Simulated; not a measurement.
1T-PdTe2 monolayer in a perpendicular field. The cell holds 3 atoms: 2 Te and 1 Pd. Its edges and angles: a = 3.962 Å, b = 3.962 Å, c = 20.818 Å, α = 90.0°, β = 90.0°, γ = 120.0°. Vacuum lies along c. The calculation used plane-wave DFT, PBE-D3(BJ), built-in PAW (set soft_1); PAW set soft_1 (and 1 further level or step), with cutoff 420 eV, 12×12×1 k-mesh, smearing width 0.02585 eV, 1 layers, stack 1T-PdTe2 monolayer, PAW set soft 1 in one of its runs. The gap without field is 0.125 eV, the ionisation energy, upper face is 4.48 eV and the electron affinity, upper face is 4.35 eV. The equivalent conductor thickness, atoms held is 5.62 Å. It took 4 runs, 2.1 min in all on 2 threads of Arm Neoverse V1, shared host (the runs of this entry). The induced dipole equals that of a perfect conductor 5.62 Å thick, while the outer atoms lie 2.82 Å apart; an out-of-plane ε follows only once a thickness t is chosen, by 1 − 1/ε = 5.62 Å / t. The gap stays within 0.01 eV of 0.13 eV over the fields run, up to 0.1 V/Å in size. The program's warnings: xc potential rough in thin density. Semilocal functionals give gaps that are too small, and excitons are not included. Spin-orbit coupling is left out, which matters for the bands of elements this heavy.

[Hosts, paths, dates, database ids (printed as entryN), source tags and the programs' standing remarks are cut or masked in the printed files.]

[Maps of the electrostatic potential energy from the program leave out the sawtooth potential of an applied field or a dipole correction, so their vacuum need not be flat; planar profiles and work functions include it.]
